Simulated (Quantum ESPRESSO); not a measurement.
**OCH3 on Zr(0001), hcp start, 2x2 cell: photoemission fingerprints**

Aim: how the adsorbate changes the work function, the valence spectrum and the core levels in OCH3 on Zr(0001), hcp start, 2x2 cell.

Method: DFT, PBE, plane waves, ultrasoft GBRV pseudopotentials, scalar-relativistic, in Quantum ESPRESSO 7.5.

## (1) Starting point

The cell holds 4 atoms: 4 Zr. Cell: a = 3.230 Å, b = 3.230 Å, c = 22.755 Å, α = 90.0°, β = 90.0°, γ = 60.0°. It derives from Zr. Vacuum lies along c.

Structure file:

```
CELL_PARAMETERS angstrom
3.23000 0.00000 0.00000
1.61500 2.79726 0.00000
0.00000 0.00000 22.75500
ATOMIC_POSITIONS crystal
Zr 0.00000 0.00000 0.66751
Zr 0.66667 0.66667 0.56064
Zr 0.00000 0.00000 0.44320
Zr 0.66667 0.66667 0.32960
```

## (2) Projected DOS and spectra

projwfc.x splits the states by atom and shell, which the spectra need, since each shell has its own cross section.

projwfc.in

```
&projwfc
  prefix = 'pes'
  outdir = './tmp'
  filpdos = 'pes'
  ngauss = 0
  degauss = 0.00735
  DeltaE = 0.05
  Emin = -25.75
  Emax = 16.25
/
```

The run is started by

```bash
> OMP_NUM_THREADS=1 mpirun -n 4 projwfc.x -in projwfc.in > projwfc.out
```

Log:

```text
Program PROJWFC v.7.5 starts

     This program is part of the open-source Quantum ESPRESSO suite
     for quantum simulation of materials; please cite
         "P. Giannozzi et al., J. Phys.:Condens. Matter 21 395502 (2009);
         "P. Giannozzi et al., J. Phys.:Condens. Matter 29 465901 (2017);
         "P. Giannozzi et al., J. Chem. Phys. 152 154105 (2020);
          URL
     in publications or presentations arising from this work. More details at

     Parallel version (MPI & OpenMP), running on       4 processor cores
     Number of MPI processes:                 4
     Threads/MPI process:                     1

     MPI processes distributed on     1 nodes
     R & G space division:  proc/nbgrp/npool/nimage =       4
     167794 MiB available memory on the printing compute node when the environment starts

     ./tmp/pes.save/

     IMPORTANT: XC functional enforced from input :
     Exchange-correlation= PBE
                           (   1   4   3   4   0   0   0)
     Any further DFT definition will be discarded
     Please, verify this is what you really want

     Parallelization info
     --------------------
     sticks:   dense  smooth     PW     G-vecs:    dense   smooth      PW
     Min         127     105     34                16579    11895    2271
     Max         128     106     35                16604    11914    2277
     Sum         511     421    139                66367    47609    9093

     Using Slab Decomposition

     Check: negative core charge=   -0.000001

     negative rho (up, down):  2.405E-01 0.000E+00

     Adding external electric field

     Computed dipole along edir(3) :
        Dipole                0.0021 Ry au,          0.0053 Debye
        Dipole field          0.0000 Ry au,

        Potential amp.       -0.0016 Ry
        Total length         41.2807 bohr

     Gaussian broadening (read from input): ngauss,degauss=   0    0.007350

     Calling projwave ....
     Subspace diagonalization in iterative solution of the eigenvalue problem:
     one sub-group per band group will be used
     scalapack distributed-memory algorithm (size of sub-group:  2*  2 procs)

     linear algebra parallelized on   4 procs

  Problem Sizes
  natomwfc =           52
  nx       =           26
  nbnd     =           36
  nkstot   =          164
  npwx     =         1573
  nkb      =           72

     Atomic states used for projection
     (read from pseudopotential files):

     state #   1: atom   1 (Zr ), wfc  1 (l=0 m= 1)
     state #   2: atom   1 (Zr ), wfc  2 (l=1 m= 1)
     state #   3: atom   1 (Zr ), wfc  2 (l=1 m= 2)
     state #   4: atom   1 (Zr ), wfc  2 (l=1 m= 3)
     state #   5: atom   1 (Zr ), wfc  3 (l=2 m= 1)
     state #   6: atom   1 (Zr ), wfc  3 (l=2 m= 2)
     state #   7: atom   1 (Zr ), wfc  3 (l=2 m= 3)
     state #   8: atom   1 (Zr ), wfc  3 (l=2 m= 4)
     state #   9: atom   1 (Zr ), wfc  3 (l=2 m= 5)
     state #  10: atom   1 (Zr ), wfc  4 (l=0 m= 1)
     state #  11: atom   1 (Zr ), wfc  5 (l=1 m= 1)
     state #  12: atom   1 (Zr ), wfc  5 (l=1 m= 2)
     state #  13: atom   1 (Zr ), wfc  5 (l=1 m= 3)
     state #  14: atom   2 (Zr ), wfc  1 (l=0 m= 1)
     state #  15: atom   2 (Zr ), wfc  2 (l=1 m= 1)
     state #  16: atom   2 (Zr ), wfc  2 (l=1 m= 2)
[...]
state #  45: atom   4 (Zr ), wfc  3 (l=2 m= 2)
     state #  46: atom   4 (Zr ), wfc  3 (l=2 m= 3)
     state #  47: atom   4 (Zr ), wfc  3 (l=2 m= 4)
     state #  48: atom   4 (Zr ), wfc  3 (l=2 m= 5)
     state #  49: atom   4 (Zr ), wfc  4 (l=0 m= 1)
     state #  50: atom   4 (Zr ), wfc  5 (l=1 m= 1)
     state #  51: atom   4 (Zr ), wfc  5 (l=1 m= 2)
     state #  52: atom   4 (Zr ), wfc  5 (l=1 m= 3)

 k =   0.0000000000  0.0000000000  0.0000000000
==== e(   1) =   -44.79902 eV ====
     psi = 0.889*[#  40]+0.064*[#  37]+0.014*[#  36]+0.009*[#  27]+0.008*[#  49]
          +0.007*[#  44]+0.003*[#  23]+0.002*[#  24]+0.002*[#  31]
    |psi|^2 = 1.000
==== e(   2) =   -44.72242 eV ====
     psi = 0.861*[#   1]+0.071*[#  24]+0.024*[#  14]+0.019*[#  23]+0.008*[#  10]
          +0.006*[#   5]+0.004*[#  37]+0.003*[#  36]+0.002*[#  18]+0.001*[#  27]

    |psi|^2 = 1.000
==== e(   3) =   -44.46232 eV ====
     psi = 0.784*[#  27]+0.066*[#  14]+0.051*[#  24]+0.040*[#  50]+0.013*[#  49]
          +0.009*[#  40]+0.007*[#  23]+0.007*[#  37]+0.006*[#  31]+0.005*[#  10]
          +0.005*[#  11]+0.003*[#  44]+0.002*[#   1]+0.002*[#  36]
    |psi|^2 = 1.000
==== e(   4) =   -44.36016 eV ====
     psi = 0.772*[#  14]+0.076*[#  27]+0.044*[#  11]+0.039*[#  37]+0.024*[#   1]
          +0.011*[#  10]+0.011*[#  18]+0.006*[#  36]+0.005*[#  31]+0.005*[#   5]
          +0.003*[#  50]+0.002*[#  40]
    |psi|^2 = 1.000
==== e(   5) =   -23.08904 eV ====
     psi = 0.338*[#   2]+0.280*[#  41]+0.190*[#  15]+0.151*[#  28]+0.013*[#  24]
          +0.012*[#  37]+0.007*[#  11]+0.006*[#  50]
    |psi|^2 = 1.000
==== e(   6) =   -22.99878 eV ====
     psi = 0.484*[#  41]+0.347*[#   2]+0.075*[#  15]+0.059*[#  28]+0.007*[#  50]
          +0.006*[#  11]+0.006*[#  36]+0.005*[#  23]+0.004*[#  37]+0.003*[#  24]

    |psi|^2 = 1.000
==== e(   7) =   -22.51627 eV ====
     psi = 0.468*[#  28]+0.178*[#  41]+0.162*[#  15]+0.158*[#   2]+0.010*[#  23]
          +0.006*[#  49]+0.005*[#  36]+0.005*[#  24]+0.003*[#  37]+0.002*[#  10]

    |psi|^2 = 1.000
==== e(   8) =   -22.42238 eV ====
     psi = 0.940*[#  42]+0.039*[#  51]+0.013*[#  29]+0.008*[#  43]
    |psi|^2 = 1.000
==== e(   9) =   -22.42238 eV ====
     psi = 0.940*[#  43]+0.039*[#  52]+0.013*[#  30]+0.008*[#  42]
    |psi|^2 = 1.000
==== e(  10) =   -22.36063 eV ====
     psi = 0.787*[#   4]+0.142*[#   3]+0.032*[#  13]+0.027*[#  17]+0.006*[#  12]
          +0.005*[#  16]
    |psi|^2 = 1.000
==== e(  11) =   -22.36063 eV ====
     psi = 0.787*[#   3]+0.142*[#   4]+0.032*[#  12]+0.027*[#  16]+0.006*[#  13]
          +0.005*[#  17]
    |psi|^2 = 1.000
==== e(  12) =   -22.16814 eV ====
     psi = 0.528*[#  15]+0.279*[#  28]+0.129*[#   2]+0.031*[#  41]+0.012*[#  10]
          +0.006*[#  49]+0.005*[#  37]+0.003*[#  36]+0.002*[#  50]+0.002*[#  11]
          +0.002*[#  24]
    |psi|^2 = 1.000
==== e(  13) =   -22.12868 eV ====
     psi = 0.550*[#  29]+0.313*[#  30]+0.052*[#  16]+0.029*[#  17]+0.023*[#  38]
          +0.013*[#  39]+0.007*[#  42]+0.004*[#  43]+0.003*[#   3]+0.002*[#   4]
          +0.001*[#  25]
    |psi|^2 = 1.000
==== e(  14) =   -22.12868 eV ====
     psi = 0.550*[#  30]+0.313*[#  29]+0.052*[#  17]+0.029*[#  16]+0.023*[#  39]
          +0.013*[#  38]+0.007*[#  43]+0.004*[#  42]+0.003*[#   4]+0.002*[#   3]
          +0.001*[#  26]
    |psi|^2 = 1.000
==== e(  15) =   -22.03861 eV ====
[...]
+0.005*[#  36]+0.004*[#  30]+0.003*[#  37]+0.003*[#  10]
[...]
psi = 0.947*[#  42]+0.038*[#  51]+0.014*[#  29]
[...]
+0.006*[#  41]+0.003*[#  10]
[...]
psi = 0.929*[#   3]+0.037*[#  12]+0.033*[#  16]
[...]
+0.001*[#  24]
[...]
+0.002*[#  25]+0.002*[#  51]
[...]
+0.003*[#  12]
[...]
+0.005*[#  37]+0.003*[#   2]+0.002*[#  41]
[...]
+0.001*[#  33]
[...]
+0.002*[#  39]+0.002*[#  26]+0.001*[#  20]
[...]
+0.002*[#  13]+0.002*[#  41]
[...]
+0.003*[#  15]+0.002*[#  13]+0.001*[#  27]
[...]
+0.001*[#  13]+0.001*[#  23]
[...]
+0.001*[#  15]+0.001*[#  47]+0.001*[#  49]+0.001*[#  34]
[...]
+0.003*[#  15]+0.003*[#  44]+0.002*[#  23]
[...]
+0.001*[#  26]+0.001*[#  39]+0.001*[#  47]
[...]
+0.031*[#  35]+0.008*[#   6]+0.002*[#  12]+0.001*[#  25]
[...]
+0.002*[#  28]+0.001*[#  26]
[...]
+0.001*[#  51]
[...]
+0.001*[#  33]
[...]
+0.002*[#  51]+0.001*[#  12]
[...]
+0.002*[#   5]+0.002*[#  44]+0.002*[#  37]+0.002*[#  24]
[...]
+0.051*[#  48]+0.013*[#  22]+0.003*[#  35]
[...]
+0.003*[#  38]+0.002*[#  25]+0.001*[#  20]+0.001*[#  21]
[...]
k =   0.0000000000  0.1283000598  0.0000000000
[...]
+0.007*[#  36]+0.005*[#  44]+0.002*[#  31]
[...]
+0.003*[#  30]+0.003*[#  24]+0.002*[#  39]+0.001*[#  26]
[...]
psi = 0.947*[#  42]+0.036*[#  51]+0.016*[#  29]
[...]
psi = 0.926*[#   3]+0.038*[#  16]+0.034*[#  12]
[...]
+0.003*[#  50]+0.001*[#  10]+0.001*[#  26]+0.001*[#  31]
[...]
+0.001*[#  31]+0.001*[#  49]
[...]
+0.002*[#  25]+0.002*[#  51]
[...]
+0.001*[#   7]+0.001*[#  46]
[...]
+0.001*[#   1]+0.001*[#  40]
[...]
+0.003*[#  36]+0.002*[#  14]+0.002*[#  23]+0.001*[#  33]
[...]
k =   0.0000000000  0.1924500897  0.0000000000
[...]
+0.003*[#  24]+0.002*[#  23]+0.002*[#  10]+0.001*[#  44]
[...]
psi = 0.946*[#  42]+0.032*[#  51]+0.019*[#  29]+0.001*[#  48]
[...]
psi = 0.922*[#   3]+0.045*[#  16]+0.030*[#  12]+0.001*[#   9]
[...]
k =   0.0000000000  0.2566001197  0.0000000000
[...]
psi = 0.946*[#  42]+0.028*[#  51]+0.023*[#  29]+0.002*[#  48]
[...]
psi = 0.917*[#   3]+0.052*[#  16]+0.026*[#  12]+0.002*[#   9]
[...]
k =   0.0000000000  0.3207501496  0.0000000000
[...]
psi = 0.946*[#  42]+0.027*[#  29]+0.023*[#  51]+0.002*[#  48]
[...]
psi = 0.913*[#   3]+0.060*[#  16]+0.021*[#  12]+0.002*[#   9]
[...]
k =   0.0000000000  0.3849001795  0.0000000000
[...]
psi = 0.946*[#  42]+0.031*[#  29]+0.019*[#  51]+0.001*[#  48]
[...]
k =   0.0000000000  0.4490502094  0.0000000000
[...]
psi = 0.946*[#  42]+0.034*[#  29]+0.016*[#  51]
[...]
+0.002*[#  28]+0.002*[#  43]+0.001*[#  11]+0.001*[#  27]
[...]
+0.002*[#  44]+0.002*[#  14]+0.001*[#  33]+0.001*[#  43]
[...]
+0.001*[#  30]+0.001*[#  27]
[...]
+0.002*[#  51]+0.002*[#  12]
[...]
+0.004*[#  25]+0.003*[#   6]
[...]
k =   0.0000000000  0.5132002393  0.000000
[... cut ...]
00
[...]
+0.002*[#  52]+0.002*[#  14]+0.002*[#  28]+0.001*[#  41]
[...]
+0.002*[#  29]
[...]
+0.002*[#  50]
[...]
+0.001*[#  40]+0.001*[#  14]+0.001*[#  46]
[...]
+0.001*[#  29]
[...]
+0.001*[#  40]+0.001*[#  28]
[...]
+0.002*[#  10]+0.002*[#  15]+0.001*[#  28]+0.001*[#  29]
[...]
+0.001*[#   8]+0.001*[#  22]+0.001*[#  52]
[...]
+0.001*[#  37]+0.001*[#  49]
[...]
+0.001*[#  36]+0.001*[#  23]+0.001*[#  24]+0.001*[#  39]
[...]
+0.001*[#  23]
[...]
k =  -0.5000000000  0.6094252842  0.0000000000
[...]
+0.003*[#  47]+0.002*[#  32]+0.001*[#  44]
[...]
+0.002*[#  40]+0.002*[#  19]
[...]
+0.002*[#  21]+0.002*[#  32]+0.001*[#  36]
[...]
+0.002*[#  17]+0.001*[#  36]+0.001*[#  44]
[...]
+0.002*[#  19]+0.001*[#  17]
[...]
+0.001*[#  18]+0.001*[#  22]+0.001*[#  32]+0.001*[#  35]
[...]
+0.001*[#  36]+0.001*[#  15]+0.001*[#  19]+0.001*[#  22]
[...]
+0.002*[#  25]+0.002*[#  38]+0.001*[#  50]
[...]
+0.001*[#  32]
[...]
|psi|^2 = 1.000
==== e(  12) =   -22.51942 eV ====
     psi = 0.340*[#  16]+0.178*[#   2]+0.163*[#  28]+0.125*[#   4]+0.041*[#  29]
[...]
+0.001*[#  21]+0.001*[#  31]+0.001*[#  50]
    |psi|^2 = 1.000
==== e(  13) =   -22.44280 eV ====
     psi = 0.476*[#  30]+0.128*[#  28]+0.122*[#  17]+0.072*[#  15]+0.067*[#  16]
[...]
+0.001*[#  37]
    |psi|^2 = 1.000
==== e(  14) =   -22.35096 eV ====
     psi = 0.346*[#  30]+0.253*[#  28]+0.159*[#  17]+0.116*[#  16]+0.027*[#  41]
[...]
+0.002*[#  26]+0.001*[#  29]+0.001*[#  50]+0.001*[#  52]
    |psi|^2 = 1.000
==== e(  15) =   -22.26456 eV ====
     psi = 0.578*[#  17]+0.179*[#  28]+0.071*[#   2]+0.063*[#  16]+0.022*[#  15]
[...]
+0.001*[#   3]+0.001*[#  10]
    |psi|^2 = 1.000
==== e(  16) =   -22.22337 eV ====
     psi = 0.654*[#  15]+0.107*[#  28]+0.061*[#  30]+0.046*[#   3]+0.033*[#   4]
[...]
+0.002*[#  43]+0.001*[#  11]+0.001*[#  38]
    |psi|^2 = 1.000
==== e(  17) =     2.18492 eV ====
     psi = 0.095*[#   6]+0.086*[#  25]+0.085*[#  19]+0.084*[#  38]+0.069*[#  32]
[...]
+0.001*[#  33]
    |psi|^2 = 0.999
==== e(  18) =     2.26771 eV ====
     psi = 0.250*[#  19]+0.155*[#  32]+0.068*[#   6]+0.048*[#   9]+0.039*[#  12]
[...]
+0.020*[#  23]+0.020*[#  10]+0.020*[#  48]+0.019*[#  31]+0.019*[#  51]
          +0.016*[#  20]+0.017*[#  22]+0.016*[#  36]+0.015*[#  33]+0.013*[#  21]
          +0.012*[#  47]+0.012*[#   7]+0.011*[#  35]+0.011*[#  24]+0.010*[#  49]
          +0.009*[#  34]+0.007*[#  37]+0.007*[#  11]+0.005*[#   5]+0.004*[#   1]
          +0.004*[#  14]+0.004*[#  46]+0.004*[#  50]+0.004*[#   3]+0.004*[#  44]
          +0.003*[#  13]+0.003*[#  26]+0.003*[#  27]+0.003*[#  16]+0.002*[#  39]
          +0.002*[#  40]+0.002*[#  29]+0.001*[#  42]+0.001*[#  52]+0.001*[#   2]
          +0.001*[#  15]
    |psi|^2 = 0.999
==== e(  19) =     2.44217 eV ====
     psi = 0.210*[#  32]+0.140*[#  45]+0.097*[#  19]+0.074*[#   6]+0.055*[#  51]
          +0.038*[#  38]+0.030*[#  47]+0.028*[#  20]+0.024*[#  49]+0.022*[#   9]
          +0.022*[#  12]+0.021*[#  33]+0.021*[#  25]+0.021
```

Elapsed: 4 s, on 4 MPI ranks of Arm Neoverse V2, shared host.

Numbers from this step:

* zero of energy: Fermi level
* share of occupied states in no projected shell: 0.001 of the occupied states in the window
* DOS at the Fermi level: 7.38 states/eV/cell

Recipe: projected DOS times atomic cross section and asymmetry factor (linear light, 10° from the polarisation), occupied states only, Fermi edge at 300 K, a Lorentzian width of 0.1 eV growing by 0.08 eV per eV of binding energy, and a resolution of 0.6 eV. Each atom is damped by exp[−depth/(λ cos θ)], θ = 0° from the normal, λ from the universal curve. Curves are cut 10 eV under the photon energy, above any shell that the free atom's threshold puts out of reach, or at the lower edge of the window: 11.2 eV at 21.2 eV, 29.2 eV at 40.8 eV, 29.2 eV at 1253.6 eV, 29.2 eV at 1486.7 eV and 29.2 eV at 9251.7 eV. Matrix elements of the solid and inelastic losses aren't modelled, nor non-dipole terms, which matter above 3 keV.

How the area divides among the shells (%):

```tsv
shell	21.2 eV	40.8 eV	1253.6 eV	1486.7 eV	9251.7 eV
Zr 5s	0.2	0.3	0.8	0.9	2.9
Zr 4p	0.0	74.7	87.2	88.8	95.0
Zr 4d	98.8	24.9	11.4	9.8	1.5
```

Cross sections used, in Mb an electron:

```tsv
shell	21.2 eV	40.8 eV	1253.6 eV	1486.7 eV	9251.7 eV
Zr 5s	0.033	0.038	3.0e-4	2.2e-4	5.6e-6
Zr 4p	-	1.0	0.0033	0.0024	2.3e-5
Zr 4d	5.5	0.79	9.3e-4	5.6e-4	8.7e-7
```

At the Fermi level the DOS is 7.38 states/eV a cell, and on the broadened curves Zr 4d holds 78 % of the total there.

(Continued in part 2 of 5.)

[Logs are printed without paths, hosts, clocks, repeated set-up lines and the standing remarks that a program may print on its own settings, such as how far it seeks lower states.]

[Hosts, paths, dates, database ids (printed as entryN), source tags and the programs' standing remarks are cut or masked in the printed files.]

[Maps of the electrostatic potential energy from the unnamed code leave out the sawtooth potential of an applied field or a dipole correction, so their vacuum need not be flat; work functions include it.]
